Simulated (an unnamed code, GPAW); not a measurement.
# Geometry or basis: what sets the conductance of tolane-4,4'-dithiol between two Ir chains, part 2 of 4

How well does tolane-4,4'-dithiol between two Ir chains conduct once its atoms have relaxed, and how much do cheaper levels lose?

GPAW 26.7.0 and the unnamed code; unnamed-code plane waves; relaxation of the junction with the lead ends held; PAW set soft_1 (the session's first sound run).

So far. Step 2 (Relaxation): The relaxation lowered the energy of the cell by 3.75 eV.

### 3. Plane-wave reference (PBE)

A plane-wave run comes first: its basis does not favour the atoms, so it serves as the reference for the orbital bases.

This step: unnamed-code plane waves; Landauer transmission by layers, zero bias; PAW set soft_1 (unnamed code).

The input, input.yaml:

```yaml
crystal:
  lattice:
    - [12.4827190267, 0.0, 0.0]
    - [0.0, 13.7597511209, 0.0]
    - [0.0, 0.0, 49.7734349629]
  atoms:
    - { symbol: Ir, position: [0.5, 0.5, 0.0231046943] }
    - { symbol: Ir, position: [0.5, 0.5, 0.069314083] }
    - { symbol: Ir, position: [0.5, 0.5, 0.1155234716] }
    - { symbol: Ir, position: [0.5, 0.5, 0.1617328602] }
    - { symbol: Ir, position: [0.5, 0.5, 0.2079422489] }
    - { symbol: Ir, position: [0.5, 0.5, 0.2541516375] }
    - { symbol: Ir, position: [0.4723026136, 0.3920324655, 0.2886318825] }
    - { symbol: Ir, position: [0.481709442, 0.4284972088, 0.3332089174] }
    - { symbol: S, position: [0.4570032508, 0.331593803, 0.3672635253] }
    - { symbol: H, position: [0.5041822165, 0.5172850055, 0.4008183728] }
    - { symbol: C, position: [0.4654496341, 0.3635499641, 0.4019902903] }
    - { symbol: C, position: [0.4885368303, 0.4547173044, 0.4136616778] }
    - { symbol: H, position: [0.4276081131, 0.2133102874, 0.410950846] }
    - { symbol: C, position: [0.4456359945, 0.2844333569, 0.4195012048] }
    - { symbol: C, position: [0.4915890057, 0.4658342632, 0.4414633753] }
    - { symbol: H, position: [0.5096059728, 0.5370303761, 0.4499314106] }
    - { symbol: C, position: [0.448680887, 0.2955603654, 0.4471656208] }
    - { symbol: C, position: [0.4718118473, 0.3867691062, 0.4591516347] }
    - { symbol: H, position: [0.4330403123, 0.2331646159, 0.4600628586] }
    - { symbol: C, position: [0.4741548509, 0.3949097522, 0.4876347268] }
    - { symbol: C, position: [0.4744203892, 0.394849639, 0.5123698602] }
    - { symbol: C, position: [0.472587737, 0.3866035731, 0.5408525019] }
    - { symbol: H, position: [0.432674603, 0.2332448754, 0.5399404075] }
    - { symbol: H, position: [0.511794787, 0.53656899, 0.5500704193] }
    - { symbol: C, position: [0.4490214564, 0.2954877738, 0.5528389415] }
    - { symbol: C, position: [0.4933105309, 0.4654730513, 0.5585399323] }
    - { symbol: C, position: [0.4464025048, 0.2842719489, 0.5805033036] }
    - { symbol: C, position: [0.4906804404, 0.4542690089, 0.5863416009] }
    - { symbol: H, position: [0.4280086246, 0.2132267944, 0.5890542219] }
    - { symbol: H, position: [0.5071211989, 0.5166657199, 0.5991861271] }
    - { symbol: C, position: [0.4671067835, 0.3632037692, 0.5980128241] }
    - { symbol: S, position: [0.4594341599, 0.3310960293, 0.6327396863] }
    - { symbol: Ir, position: [0.4834410893, 0.4281735439, 0.6667871636] }
    - { symbol: Ir, position: [0.4737846924, 0.3917537177, 0.7113636117] }
    - { symbol: Ir, position: [0.5, 0.5, 0.7458483625] }
    - { symbol: Ir, position: [0.5, 0.5, 0.7920577511] }
    - { symbol: Ir, position: [0.5, 0.5, 0.8382671398] }
    - { symbol: Ir, position: [0.5, 0.5, 0.8844765284] }
    - { symbol: Ir, position: [0.5, 0.5, 0.930685917] }
    - { symbol: Ir, position: [0.5, 0.5, 0.9768953057] }
kpoints:
  mp_grid: { grid: [1, 1, 2] }
hamiltonian:
  xc: pbe
  pseudopotentials: { kind: paw, paw: { folder: soft_1 } }
scf:
  occupations: { method: fermi_dirac, width: 0.1 }
output:
  transmission:
    leads: [[0, 1]]
    e_range: [-2, 2]
    de: 0.025
    kmesh: [1, 1]
    reduced_basis: true
  write_potential: true
  write_density: true
  volumetric_format: npy
```

Launch:

```
dft run input.yaml --threads 4 --pin off --max-ram 8192MiB --backend cpu --events-out ev --progress --plain --runs-dir out
```

Numbers of over 12 decimals in the logs are rounded to 6 here.

Output:

```text
projector tables: rebuilt, as memory chose (as under --projector-tables rebuilt)
Engine: dft, aarch64-unknown-linux-gnu
Pseudopotentials: kind: paw
Pseudopotential: Ir, paw, valence charge 17, recommended cutoff 420 eV (normal), soft_1/Ir.paw
Pseudopotential: S, paw, valence charge 6, recommended cutoff 420 eV (normal), soft_1/S.paw
Pseudopotential: H, paw, valence charge 1, recommended cutoff 420 eV (normal), soft_1/H.paw
Pseudopotential: C, paw, valence charge 4, recommended cutoff 420 eV (normal), soft_1/C.paw
Functional definition: PBE
  parameter kappa = 0.804
  parameter beta = 0.066725
  exchange = pbe_x(kappa = kappa, mu = beta*pi^2/3)
  correlation = pbe_c(beta = beta)
Crystal: 40 atoms, lattice volume = 8549.041 Å³
Basis set: ecut = 420 eV, 166891 PW (Γ)
Bands: 214, of which v1, the nominal top of the filled ones, is band 174 counted from 1 (173 counted from 0)
Symmetry: 1 space group operations
Space group: P1 (ITA 1), of the structure as read, at distance tolerance 2.0e-4 Å
k-points: 2
Non-local potential: Ir, projectors of the file, l = 0: 3, l = 1: 2, l = 2: 2, l = 3: 1
Non-local potential: S, projectors of the file, l = 0: 2, l = 1: 2, l = 2: 1
Non-local potential: H, projectors of the file, l = 0: 2, l = 1: 1
Non-local potential: C, projectors of the file, l = 0: 2, l = 1: 2, l = 2: 1
PAW form: soft (Blöchl's): semilocal exchange-correlation on the pseudo side does not see the compensation charge
PAW one-centre angular grid: Ir, 590 points (default); XC on 64 Gauss nodes
PAW one-centre angular grid: S, 110 points (default); XC on 64 Gauss nodes
PAW one-centre angular grid: H, 110 points (default); XC on 64 Gauss nodes
PAW one-centre angular grid: C, 110 points (default); XC on 64 Gauss nodes
Initial density: superposition of atomic densities (neutral atoms: chi_scale 0, normalization atom)
Initial wavefunctions: pseudopotential atomic-orbital guess
Functional: x = pbe(κ = 0.804, μ = 0.219515), c = pbe(β = 0.066725)
SCF iter   1: F=—  HF=-196391.316420 eV  |F-HF|=—  |Δ(HF+E_count)|=         —  Δρ=2.43e-2  dr2=7.52e1  ethr=3.10e-3  ⟨swp⟩=8.0  Hψ=1793  notcnv=0  defer=12
preconditioner: auto → LDOS  [metal: Δε(μ)=0.106 eV  Ē_g=5.896 eV  σ=0.100 eV  W_gap=0.25  n_scr=608 (ndim 8)  ℏωp=5.7 eV  f_vac=0.840  D(μ)=37.77/eV (n_scr^D=98)  β→1.0]
SCF iter   2: F=—  HF=-196377.807670 eV  |F-HF|=—  |Δ(HF+E_count)|=    1.35e1  Δρ=1.42e-2  dr2=2.93e1  ethr=3.10e-3  ⟨swp⟩=10.0  Hψ=1775  notcnv=0  defer=13
SCF iter   3: F=—  HF=-196373.136948 eV  |F-HF|=—  |Δ(HF+E_count)|=    4.67e0  Δρ=2.83e-3  dr2=1.16e0  ethr=3.10e-3  ⟨swp⟩=4.0  Hψ=1038  notcnv=0  defer=18
SCF iter   4: F=—  HF=-196372.876070 eV  |F-HF|=—  |Δ(HF+E_count)|=   2.61e-1  Δρ=9.38e-4  dr2=1.41e-1  ethr=3.32e-4  ⟨swp⟩=2.5  Hψ=678  notcnv=0  defer=18
SCF iter   5: F=—  HF=-196372.866030 eV  |F-HF|=—  |Δ(HF+E_count)|=   1.00e-2  Δρ=3.70e-4  dr2=2.49e-2  ethr=4.04e-5  ⟨swp⟩=2.0  Hψ=784  notcnv=0  defer=18
SCF iter   6: F=—  HF=-196372.867263 eV  |F-HF|=—  |Δ(HF+E_count)|=   1.23e-3  Δρ=1.80e-4  dr2=5.58e-3  ethr=7.15e-6  ⟨swp⟩=2.0  Hψ=617  notcnv=0  defer=18
SCF iter   7: F=—  HF=-196372.867408 eV  |F-HF|=—  |Δ(HF+E_count)|=   1.45e-4  Δρ=6.63e-5  dr2=7.63e-4  ethr=1.60e-6  ⟨swp⟩=2.0  Hψ=614  notcnv=0  defer=18
SCF iter   8: F=—  HF=-196372.867619 eV  |F-HF|=—  |Δ(HF+E_count)|=   2.11e-4  Δρ=2.76e-5  dr2=1.54e-4  ethr=2.19e-7  ⟨swp⟩=2.0  Hψ=614  notcnv=0  defer=18
SCF iter   9: F=—  HF=-196372.867678 eV  |F-HF|=—  |Δ(HF+E_count)|=   5.83e-5  Δρ=1.42e-5  dr2=3.35e-5  ethr=4.42e-8  ⟨swp⟩=2.0  Hψ=554  notcnv=0  defer=18
SCF iter  10: F=—  HF=-196372.868277 eV  |F-HF|=—  |Δ(HF+E_count)|=   6.00e-4  Δρ=8.23e-6  dr2=1.14e-5  ethr=9.62e-9  ⟨swp⟩=2.0  Hψ=655  notcnv=0  defer=18
SCF iter  11: F=—  HF=-196372.868280 eV  |F-HF|=—  |Δ(HF+E_count)|=   2.70e-6  Δρ=4.73e-6  dr2=4.44e-6  ethr=3.26e-9  ⟨swp⟩=2.0  Hψ=608  notcnv=0  defer=18
SCF iter  12: F=—  HF=-196372.868282 eV  |F-HF|=—  |Δ(HF+E_count)|=   2.37e-6  Δρ=1.98e-6  dr2=6.14e-7  ethr=1.28e-9  ⟨swp⟩=2.0  Hψ=473  notcnv=0  defer=18
SCF iter  13: F=—  HF=-196372.868283 eV  |F-HF|=—  |Δ(HF+E_count)|=   7.17e-7  Δρ=1.17e-6  dr2=2.15e-7  ethr=1.76e-10  ⟨swp⟩=2.0  Hψ=611  notcnv=0  defer=18
SCF iter  14: F=-196372.868283 eV  HF=-196372.868283 eV  |F-HF|=9.89e-8  |Δ(HF+E_count)|=   1.51e-7  Δρ=6.21e-7  dr2=7.26e-8  ethr=2.87e-11  ⟨swp⟩=20.0  Hψ=1511  notcnv=0
SCF 1 converged in 14 iterations: F = -196372.868283 eV  dr2 = 7.26e-8
[...]
WARN: The input density's exchange-correlation potential varies sharply where the density is thin. Do not read a vacuum level from v_tot or v_xc, or from such a field of the output density. On a cell that repeats whose density bears no net charge and no dipole along the vacuum's axis use v_es (v_loc + v_h of the components); under efield.dipole_correction with no amplitude use v_es + v_field, which holds any external [...]
SCF converged after 14 iterations
the last check of whether an eigenvalue changes by more than its tolerance under the output density was not made (no_room)
Free energy (F): -196372.868283 eV
Harris-Foulkes:  -196372.868283 eV  (|F-HF|=9.89e-8)
Internal energy: -196371.323237 eV  (E = F + TS)
E sigma→0 (E₀):  -196372.095760 eV
Entropy (-TS):   -1.545046 eV (-38.626 meV/atom)
Fermi energy:    -4.294634 eV
--- Per-component energies (eV) ---
  E_band       = -9966.685228
  E_kinetic    = 10140.147504
  E_local      = -123440.295304  (includes V_loc(G=0)·N_el)
  E_nonlocal   = 3488.110749
  E_hartree    = 54781.778919
  E_xc         = -4515.131201
  E_vxc        = -5066.954171  (∫ρ·V_xc dr)
  E_paw        = -150881.456599  (= ΣΔE_a)
  E_vpaw       = -4651.260030  (= ΣTr[D̂ρ^β])
  E_aug_tail   = -0.002592  (compensation charges beyond the density's cutoff)
  E_ewald      = 14055.525286
  E_smearing   = -1.545046  (= −TS)
  E_closure    = -0.000000  (closes the sum)
  Σ components = -196372.868283   (vs F -196372.868283, Δ=0.00e0)
--- Band table (eV) ---
  k-point 0: bands = [... 170 lower, -4.4457, -4.3916, -4.3878, -4.3453, -4.2786, -4.2699, -4.2660, -4.1067, ... 36 higher]
  k-point 1: bands = [... 170 lower, -4.4456, -4.3916, -4.3488, -4.3011, -4.2787, -4.2699, -4.2405, -4.2093, ... 36 higher]
Error: transmission: the layers need 7.93 GiB and 6.69 GiB are left: raise the memory limit; a lower cutoff, a narrower range of energies or a smaller cross-section takes less, and so, most of all in a narrow cell, do fewer energies or wavevectors
```

Run time: 7.5 min. Hardware: 4 threads of Arm Neoverse V1, shared host; peak memory 7.2 GiB.

Reading the cycles: dr2 is the Hartree energy of the density residual (eV), the measure of convergence; HF is the Harris–Foulkes estimate of the energy, which meets the free energy F at convergence.

The run ended with an error after its SCF cycle had converged; no result of it is taken.

The program's message: “Error: transmission: the layers need 7.93 GiB and 6.69 GiB are left: raise the memory limit; a lower cutoff, a narrower range of energies or a smaller cross-section takes less, and so, most of all in …”

### 4. GPAW, dzp

Localised orbitals split the wire into layers that couple to their neighbours alone, which is what the Green's function method needs; double zeta with polarisation is the usual level for numbers.

This step: GPAW LCAO, PAW setups; Landauer transmission from Green's functions with principal layers (ASE), zero bias (GPAW 26.7.0).

The input, run.py:

```python
import json
import numpy as np
from ase import Atoms
from ase.transport.calculators import TransportCalculator
from gpaw import GPAW, FermiDirac
from gpaw.lcao.tools import get_lcao_hamiltonian
from scipy.linalg import eigh

# The junction with lead layers at both ends, along the third cell vector
device = Atoms(
    ['Ir', 'Ir', 'Ir', 'Ir', 'Ir', 'Ir', 'Ir', 'Ir', 'S', 'H', 'C', 'C', 'H', 'C', 'C', 'H', 'C', 'C', 'H', 'C', 'C', 'C', 'H', 'H', 'C', 'C', 'C', 'C', 'H', 'H', 'C', 'S', 'Ir', 'Ir', 'Ir', 'Ir', 'Ir', 'Ir', 'Ir', 'Ir'],
    positions=[
        [6.24136, 6.87988, 1.15000],
        [6.24136, 6.87988, 3.45000],
        [6.24136, 6.87988, 5.75000],
        [6.24136, 6.87988, 8.05000],
        [6.24136, 6.87988, 10.35000],
        [6.24136, 6.87988, 12.65000],
        [5.89562, 5.39427, 14.36620],
        [6.01304, 5.89601, 16.58495],
        [5.70464, 4.56265, 18.27997],
        [6.29356, 7.11771, 19.95011],
        [5.81008, 5.00236, 20.00844],
        [6.09827, 6.25680, 20.58936],
        [5.33771, 2.93510, 20.45444],
        [5.56275, 3.91373, 20.88002],
        [6.13637, 6.40976, 21.97315],
        [6.36127, 7.38940, 22.39463],
        [5.60076, 4.06684, 22.25697],
        [5.88949, 5.32185, 22.85355],
        [5.40552, 3.20829, 22.89891],
        [5.91874, 5.43386, 24.27126],
        [5.92206, 5.43303, 25.50241],
        [5.89918, 5.31957, 26.92009],
        [5.40096, 3.20939, 26.87469],
        [6.38859, 7.38306, 27.37889],
        [5.60501, 4.06584, 27.51669],
        [6.15786, 6.40479, 27.80045],
        [5.57232, 3.91151, 28.89364],
        [6.12503, 6.25063, 29.18424],
        [5.34271, 2.93395, 29.31925],
        [6.33025, 7.10919, 29.82355],
        [5.83076, 4.99759, 29.76515],
        [5.73499, 4.55580, 31.49363],
        [6.03466, 5.89156, 33.18829],
        [5.91412, 5.39043, 35.40701],
        [6.24136, 6.87988, 37.12343],
        [6.24136, 6.87988, 39.42343],
        [6.24136, 6.87988, 41.72343],
        [6.24136, 6.87988, 44.02343],
        [6.24136, 6.87988, 46.32343],
        [6.24136, 6.87988, 48.62343]],
    cell=[[12.48272, 0.0, 0.0], [0.0, 13.75975, 0.0], [0.0, 0.0, 49.77343]],
    pbc=True)

# One principal layer of the lead: the first 5 atoms of the device
lead = Atoms(
    ['Ir', 'Ir', 'Ir', 'Ir', 'Ir'],
    positions=[
        [6.24136, 6.87988, 1.15000],
        [6.24136, 6.87988, 3.45000],
        [6.24136, 6.87988, 5.75000],
        [6.24136, 6.87988, 8.05000],
        [6.24136, 6.87988, 10.35000]],
    cell=[[12.48272, 0.0, 0.0], [0.0, 13.75975, 0.0], [0.0, 0.0, 11.5]],
    pbc=True)

settings = dict(mode='lcao', basis='dzp', xc='PBE', h=0.2,
                occupations=FermiDirac(0.1), maxiter=250,
                mixer=dict(beta=0.1, nmaxold=8, weight=100.0),
                convergence=dict(density=0.0001))
energies = np.arange(-2, 2 + 1e-9, 0.025)
eta = 0.0001
n1, n2 = 1, 1
# k and -k transmit alike, so half of the mesh across the current serves
mesh = [(i, j) for i in range(n1) for j in range(n2) if (i, j) <= (-i % n1, -j % n2)]
weights = np.array([1 if (i, j) == (-i % n1, -j % n2) else 2 for i, j in mesh]) / (n1 * n2)

# [... helper functions left out ...]
fermi_lead = ground_state(lead, (1, 1, 10), 'lead.txt')
fermi_device = ground_state(device, (1, 1, 2), 'device.txt')
# [... loop over the mesh left out, but for ...]
        # Shift the lead onto the potential of the device's first layer
        shift = ((H[:, 0, 0] - H0[:, 0, 0]) / S0[0, 0]).real.mean()
# [...]
kT = 8.617333e-5 * 300
bias = [0.1, 0.2, 0.5, 1.0, 1.5, 2.0]
# [... integrals and printing left out ...]
```

Launch:

```
OMP_NUM_THREADS=1 OPENBLAS_NUM_THREADS=1 python run.py
```

Output:

```text
basis functions: device 680, principal layer 135
Fermi level: lead -4.6796 eV, device -4.2843 eV; lead shifted by -0.0098 eV
largest coupling past the next layer 1.48e-06 eV, largest misfit of the first layer 0.215 eV
  E-E_F (eV)   T (one spin)  [channel counts left out]
    -2.000    9.9248e-01
    -1.975    9.8708e-01
    -1.950    9.7762e-01
    -1.925    9.6192e-01
    -1.900    9.3738e-01
    -1.875    9.0140e-01
    -1.850    8.5208e-01
    -1.825    7.8914e-01
    -1.800    7.1454e-01
    -1.775    6.3242e-01
    -1.750    5.4809e-01
    -1.725    4.6677e-01
    -1.700    3.9241e-01
    -1.675    3.2732e-01
    -1.650    2.7258e-01
    -1.625    2.2716e-01
[...]
1.825    1.2172e-03
     1.850    1.2603e-03
     1.875    1.2035e-03
     1.900    9.0916e-04
     1.925    3.5814e-05
     1.950    1.3123e-06
     1.975    9.2736e-07
     2.000    6.3303e-07
conductance at 300 K: 0.81421 G0 a cell; thermopower -10.87 uV/K
current from the zero-bias T(E) at 0.1 V: 6.1433 uA
current from the zero-bias T(E) at 0.2 V: 11.269 uA
current from the zero-bias T(E) at 0.5 V: 18.772 uA
current from the zero-bias T(E) at 1.0 V: 29.956 uA
current from the zero-bias T(E) at 1.5 V: 32.881 uA
current from the zero-bias T(E) at 2.0 V: 34.22 uA
```

This step gave:

```
conductance                                    : 0.8142 G₀
largest coupling past the next principal layer : 1.48e-6 eV
largest misfit of the first principal layer    : 0.2155 eV
shift that aligns the lead                     : -0.009806 eV
basis functions of the junction                : 680
basis functions of a principal layer           : 135
transmission at the Fermi level (one spin)     : 0.8705
```

One spin. Transmission, zone mean against energy, zero at the Fermi level:

energy (eV), transmission, zone mean and a bar:
```
   -2.000      0.992 ##############################
   -1.900      0.937 ############################
   -1.800      0.715 ######################
   -1.700      0.392 ############
   -1.600      0.188 ######
   -1.500      0.095 ###
   -1.400      0.051 ##
   -1.300      0.050 ##
   -1.225      0.827 #########################
   -1.200      0.688 #####################
   -1.100      0.068 ##
   -1.000      0.052 ##
   -0.900      0.065 ##
   -0.800      0.079 ##
   -0.700      0.073 ##
   -0.600      0.061 ##
   -0.500      0.056 ##
   -0.400      0.064 ##
   -0.300      0.098 ###
   -0.200      0.204 ######
   -0.100      0.495 ###############
    0.000      0.870 ##########################
    0.075      0.963 #############################
    0.100      0.562 #################
    0.200      0.225 #######
    0.300      0.326 ##########
    0.400      0.748 #######################
    0.425      0.775 #######################
    0.500      0.344 ##########
    0.600      0.069 ##
    0.700      0.006 
    0.800      0.002 
    0.900      0.001 
    1.000      0.000 
    1.100      0.000 
    1.200      0.000 
    1.300      0.000 
    1.400      0.000 
    1.500      0.000 
    1.600      0.001 
    1.700      0.001 
    1.800      0.001 
    1.900      0.001 
    2.000      0.000
```

Not self-consistent under bias; the bias window is split evenly. Current through one cell, from the zero-bias transmission against bias:

```
bias (V)  current through one cell, from the zero-bias transmission (μA)
   0.100                                                            6.14
   0.200                                                            11.3
   0.500                                                            18.8
   1.000                                                            30.0
   1.500                                                            32.9
   2.000                                                            34.2
```

Table of transmission of the three most open eigenchannels by energy, zero at the Fermi level:

```csv
energy (eV),channel 1,channel 2,channel 3
-2.000,0.992,7.9e-4,2.8e-8
-1.800,0.714,2.0e-4,1.8e-8
-1.600,0.187,3.0e-4,3.3e-8
-1.400,0.0507,7.8e-7,8.7e-9
-1.200,0.688,1.0e-6,4.5e-8
-1.000,0.0523,1.0e-6,4.4e-8
-0.800,0.0790,9.8e-7,4.0e-7
-0.600,0.0612,9.0e-7,5.2e-7
-0.400,0.0636,1.5e-6,2.1e-7
-0.200,0.204,1.9e-6,1.1e-7
0.000,0.870,6.1e-7,7.5e-8
0.200,0.225,6.2e-8,2.2e-8
0.400,0.748,3.5e-7,3.0e-9
0.600,0.0685,5.6e-7,7.0e-10
0.800,0.00175,1.3e-6,8.6e-11
1.000,4.9e-4,1.3e-6,0
1.200,3.1e-4,1.3e-6,1.4e-12
1.400,3.3e-4,1.5e-6,1.1e-11
1.600,5.4e-4,2.1e-6,8.3e-11
1.800,0.00113,2.8e-6,4.1e-10
2.000,6.3e-7,1.2e-9,0
```

Couplings past the next layer reach 1.5e-6 eV, small enough to drop; the matrix elements of the cell's first layer differ from the bulk lead's by up to 0.22 eV. That layer keeps its own values in the calculation, and only beyond it is the lead taken as perfect. The Fermi levels of lead and junction count from different zeros of potential, one for each periodic cell; with both set to zero, the small remaining shift is what aligns them. Without spin-orbit coupling, which is large for these atoms, channel counts and T are those of the scalar-relativistic bands. By hand: G = 0.8142 × 77.48 μS = 63.1 μS, a resistance of 15.9 kΩ; at 0.1 V a linear junction would pass 6.31 μA, and the integral over the bias window gives 6.14 μA.

(Part 2 of 4 ends here.)

[Logs are printed without paths, hosts, clocks, repeated set-up lines and the standing remarks that a program may print on its own settings, such as how far it seeks lower states.]

[Hosts, paths, dates, database ids (printed as entryN), source tags and the programs' standing remarks are cut or masked in the printed files.]
